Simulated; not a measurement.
Some values are withheld and marked by numbers in brackets.

```json
{"subject": "LaYO2F2 (built on the sites of a database entry of LaOF): from the cell to its phonons", "lattice_ang": [[3.9492, 0.0, 0.0], [0.0, 3.9492, 0.0], [0.0, 0.0, 5.6694]], "atoms": [["Y", 1.0, 0.5, 0.7106], ["La", 0.5, 0.0, 0.2849], ["O", 0.0, 0.0, 0.5133], ["O", 0.5, 0.5, 0.5133], ["F", 1.0, 0.0, 0.9889], ["F", 0.5, 0.5, 0.9889]], "method": "DFT PBE+D3(BJ), scalar-relativistic, plane waves, PAW", "program": "unnamed code", "settings_of_one_run": "cutoff 420 eV, 6×6×4 k-mesh, 2×2×2 q-mesh, fixed occupations", "cost": "5 runs, 3.3 min in all on 8 threads of Arm Neoverse V2, shared host (the runs of this entry)", "notes": "The structure was built from a prototype and need not be the compound’s stable phase. The program’s warnings: phonon interpolation lacks quadrupole term and vibrations at or below zero. The program warns that the interpolation holds no quadrupole term, so branches close to Γ can be off in this crystal. Spin-orbit coupling is left out, which can matter for the heavy elements here. In the phonons the program treats the change of the C6 weights of the dispersion term with coordination only in part. The starting cell was built on a prototype and not taken from a measurement, so the phase need not exist. The q mesh stands for a supercell only 7.9 Å across, so branches between the solved wavevectors are rough. These are harmonic frequencies at zero temperature: anharmonic shifts, linewidths and thermal expansion are left out.", "results": {"space_group_after_relaxation_within_0p01_a": "P4mm", "volume_per_atom": "14.7 Å³", "gap_on_the_k_mesh": "4.46 eV", "highest_optical_mode_at_the_zone_centre_no_lo_to_term": "[1]", "top_of_the_zone_centre_spectrum_with_the_field": "562 cm⁻¹", "lowest_optical_zone_centre_mode": "112 cm⁻¹", "mean_high_frequency_dielectric_constant": "3.51", "mean_static_dielectric_constant": "16.5", "largest_born_charge_third_of_the_trace": "3.91 e", "lowest_mode_on_the_q_mesh_acoustic_modes_at_gamma_apart": "-95.8 cm⁻¹", "highest_frequency_on_the_path_or_at_a_solved_wavevector": "573 cm⁻¹", "imaginary_modes_on_the_2x2x2_q_mesh": "yes"}}
```

Q: Give the missing entries.

[1] highest optical mode at the zone centre (no LO-TO term) (LaYO2F2 (built on the sites of a database entry of LaOF)): 510 cm⁻¹. Without the field, the optical modes at Γ span 112 to 510 cm⁻¹.

[Logs are printed without paths, hosts, clocks, repeated set-up lines and the standing remarks that a program may print on its own settings, such as how far it seeks lower states.]

[Hosts, paths, dates, database ids (printed as entryN), source tags and the programs' standing remarks are cut or masked in the printed files.]
